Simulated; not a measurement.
# CsPbCl3 (model cell, started as cubic perovskite with Pb in the octahedra): a soft mode frozen in, part 3 of 3

Wanted: the energy along a soft mode of CsPbCl3 (model cell, started as cubic perovskite with Pb in the octahedra) and the structure at the end.

DFT PBEsol, scalar-relativistic, plane waves, PAW.

So far. Step 4 (The mode frozen in, largest atomic shift 0.14 Å): The run ends at a pressure of -0.03 GPa, with forces up to 0.0016 eV/Å. Step 5 (Energy along the mode, all amplitudes (two of the runs …): The lowest of the steps tried is at 0.14 Å, 0.024 meV/atom below the parent; the bottom of the well need not coincide with a step.

**7. Modes of the new phase (continued)**

Without the LO-TO term. Patterns of degenerate modes are one choice out of their space. The modes at Γ (shares of kinetic energy by element, %) (negative means imaginary):

| mode | frequency (cm⁻¹) | symmetry | Cs % | Pb % | Cl % |
| --- | --- | --- | --- | --- | --- |
| 1 | -24.8 | B2 | 53 | 3 | 44 |
| 2 | -23.6 | B1 | 53 | 3 | 44 |
| 3 | -19.4 | A1 | 56 | 4 | 40 |
| 4 | 0.0 | acoustic | 30 | 46 | 24 |
| 5 | 0.0 | acoustic | 30 | 46 | 24 |
| 6 | 0.0 | acoustic | 30 | 46 | 24 |
| 7 | 2.7 | A2 | 0 | 0 | 100 |
| 8 | 9.9 | B2 | 0 | 0 | 100 |
| 9 | 18.9 | A1 | 1 | 0 | 99 |
| 10 | 46.1 | B1 | 17 | 38 | 45 |
| 11 | 46.6 | B2 | 17 | 38 | 45 |
| 12 | 48.8 | A1 | 13 | 37 | 50 |
| 13 | 128.3 | B2 | 0 | 13 | 87 |
| 14 | 129.5 | B1 | 0 | 13 | 87 |
| 15 | 130.3 | A1 | 0 | 12 | 88 |

Displacements in mode 1 (-24.8 cm⁻¹), the largest set to 1:
```
Cs1  0.00 -0.74  0.74
Pb2  0.00  0.14 -0.14
Cl3  0.00  0.82 -0.14
Cl4  0.00  0.14 -0.82
Cl5  0.00  1.00 -1.00
```

Displacements in mode 3 (-19.4 cm⁻¹), the largest set to 1:
```
Cs1  0.00  0.73  0.73
Pb2  0.00 -0.16 -0.16
Cl3  0.00 -1.00 -0.17
Cl4  0.00 -0.17 -1.00
Cl5  0.00 -0.64 -0.64
```

High-frequency dielectric tensor, which the program warns is not settled by the k meshes in reach. Tensor:

|  | x | y | z |
| --- | --- | --- | --- |
| x | 4.014 | 0 | 0 |
| y | 0 | 4.023 | -0.007 |
| z | 0 | -0.007 | 4.023 |

Optical modes at the zone centre, without and with the macroscopic field of the longitudinal modes; each column is sorted by frequency, so a row need not hold one and the same mode. Modes with and without the field, by row:

| rank among optical modes | no field (cm⁻¹) | q along (1, 0, 0) (cm⁻¹) | q along (0, 1, 0) (cm⁻¹) |
| --- | --- | --- | --- |
| 1 | -24.8 | -24.8 | -23.6 |
| 2 | -23.6 | -19.4 | -22.7 |
| 3 | -19.4 | 2.7 | 2.7 |
| 4 | 2.7 | 9.9 | 9.8 |
| 5 | 9.9 | 15.2 | 16.2 |
| 6 | 18.9 | 18.9 | 19.4 |
| 7 | 46.1 | 46.6 | 46.1 |
| 8 | 46.6 | 48.8 | 47.2 |
| 9 | 48.8 | 49.1 | 51.5 |
| 10 | 128.3 | 128.3 | 129.3 |
| 11 | 129.5 | 130.3 | 129.5 |
| 12 | 130.3 | 227.6 | 227.8 |

Born charge (rows field, columns displacement) (e), principal values of the symmetric part by kind of site:

| atom | atoms with these values | low | middle | high | mean |
| --- | --- | --- | --- | --- | --- |
| Cs1 | 1 | 1.32 | 1.32 | 1.32 | 1.32 |
| Pb2 | 1 | 3.93 | 3.94 | 3.95 | 3.94 |
| Cl3 | 3 | -3.81 | -0.73 | -0.73 | -1.75 |

In full for Pb2:

```
 3.93  0.00  0.00
 0.00  3.95 -0.01
 0.00 -0.01  3.95
```

Transverse modes; imaginary modes are left out. Infrared lines, with heights relative to the strongest:

| position (cm⁻¹) | lines merged | relative intensity |
| --- | --- | --- |
| 3 | 1 | 0.0 |
| 10 | 1 | 0.0 |
| 19 | 1 | 0.0 |
| 46 | 1 | 1.0 |
| 47 | 1 | 1.0 |
| 49 | 1 | 1.5 |
| 128 | 1 | 51 |
| 130 | 2 | 100 |

Activity x (w_L - w)^4 (n + 1)/w, 532 nm, 300 K; imaginary modes are left out; the log calls the Raman tensors unconverged in the k mesh, so the heights are rough; the tensors are static ones, while 532 nm light lies above the computed direct gap, where resonance would change the heights; modes without the macroscopic field alone. Lines of the Raman spectrum (strongest = 100):

| position (cm⁻¹) | lines merged | relative intensity |
| --- | --- | --- |
| 3 | 1 | 0.0 |
| 10 | 1 | 54 |
| 19 | 1 | 100 |
| 46 | 1 | 1.2 |
| 47 | 1 | 3.1 |
| 49 | 1 | 10 |
| 128 | 1 | 0.1 |
| 130 | 2 | 0.3 |

Before it was imposed, the acoustic sum rule was missed by 1.1e-4 eV/Å² and the charge sum rule by 0.0089 e. Small misses are needed for a sound result but don't prove that mesh and cutoff are converged. The lowest optical mode is imaginary, 24.8i cm⁻¹, so the energy falls along it.

The log warns of the k mesh: “the force constants stand on the 4×4×4 k-mesh, whose period is 9.43 times the interband length at k = (-0.5000, -0.5000, -0.5000), direct gap 1.877 eV, under 14: take them and everything formed from them as unconverged”.

**8. The phases reached**

The phases reached along the modes that were followed are set side by side.

Energies are those of the first relaxation, on the mesh of the frozen mode; space group, volume and gap are those of the last relaxation. Phases, by row:

| mode frozen in | space group | energy from parent (meV/atom) | volume (Å³/atom) | gap on mesh (eV) | lowest zone-centre optical mode (cm⁻¹) | largest shift (Å) |
| --- | --- | --- | --- | --- | --- | --- |
| parent | Pm-3m | 0 | 35.6 | 1.844 | – | – |
| q = (0, 0, 0), 26i cm⁻¹ | P4mm | -1.56 | 35.79 | 2.05 | -11.7 | 0.322 |
| q = (0, 0, 0), 26i cm⁻¹ | R3m | -1.22 | 35.77 | 1.968 | -17.4 | 0.297 |
| q = (0, 0, 0), 26i cm⁻¹ | Amm2 | -1.45 | 35.8 | 2.008 | -18.1 | 0.324 |
| q = (0, 0, 0), 11i cm⁻¹ | R32 | -0.02 | 35.61 | 1.861 | -26.2 | 0.08 |
| q = (0, 0, 0), 11i cm⁻¹ | Amm2 | -0.03 | 35.58 | 1.877 | -24.8 | 0.14 |

**9. Summary of results**

```yaml
unstable_mode_of_the_parent: q = (0, 0, 0), 11i cm⁻¹
depth_at_the_lowest_point_sampled: 0.024 meV/atom
largest_atomic_shift_at_that_point: 0.14 Å
space_group_reached_within_0p01_a: Amm2
energy_gained_over_the_parent_first_relaxation_on_the_mesh_of_the_frozen_mode: 0.0328 meV/atom
volume_per_atom_phase_reached: 35.6 Å³
gap_on_the_k_mesh_phase_reached: 1.88 eV
lowest_optical_zone_centre_mode_phase_reached: -24.8 cm⁻¹
highest_optical_mode_at_the_zone_centre_no_lo_to_term_phase_reached: 130 cm⁻¹
```

**Reading.** Along this mode the structure falls into Amm2, 0.0328 meV/atom below the parent. At the parent's cell the well is 0.024 meV/atom deep on the steps tried, with its lowest point at a shift of 0.14 Å. Relaxing atoms and cell changes the gain by +0.01 meV/atom against the lowest step (energies at zero smearing). The new phase still has an imaginary mode at the zone centre of its cell, so it is a saddle point on the way to a lower structure. How so shallow a well moves with the k mesh was not tested. Of the 5 patterns followed to their end from this parent, this one ends 1.52 meV/atom above the lowest, P4mm. Each path keeps the symmetry of its pattern, so a lower phase may lie along a pattern not tried. With the field response the log warns that the k mesh is coarse for the force constants too, so the frequencies may not be converged. The q mesh is too sparse to interpolate, so only the solved wavevectors are given. In at least one run the field response is not settled by the k meshes in reach, so its dielectric tensor, Born charges and longitudinal modes are rough. The program warns that the Raman tensors are not converged in the k mesh, so the intensities are rough. Spin-orbit coupling is left out, which can matter for the heavy elements here. The starting cell was built on a prototype and not taken from a measurement, so the phase need not exist.

The run (DFPT phonons and Raman tensors, PBEsol, CsPbCl3, 5 atoms, k-mesh 4×4×4, cutoff 420 eV) took 10 min on 8 threads of AMD EPYC 7R43 (Zen 3), shared host.

[Logs are printed without paths, hosts, clocks, repeated set-up lines and the standing remarks that a program may print on its own settings, such as how far it seeks lower states.]

[Hosts, paths, dates, database ids (printed as entryN), source tags and the programs' standing remarks are cut or masked in the printed files.]
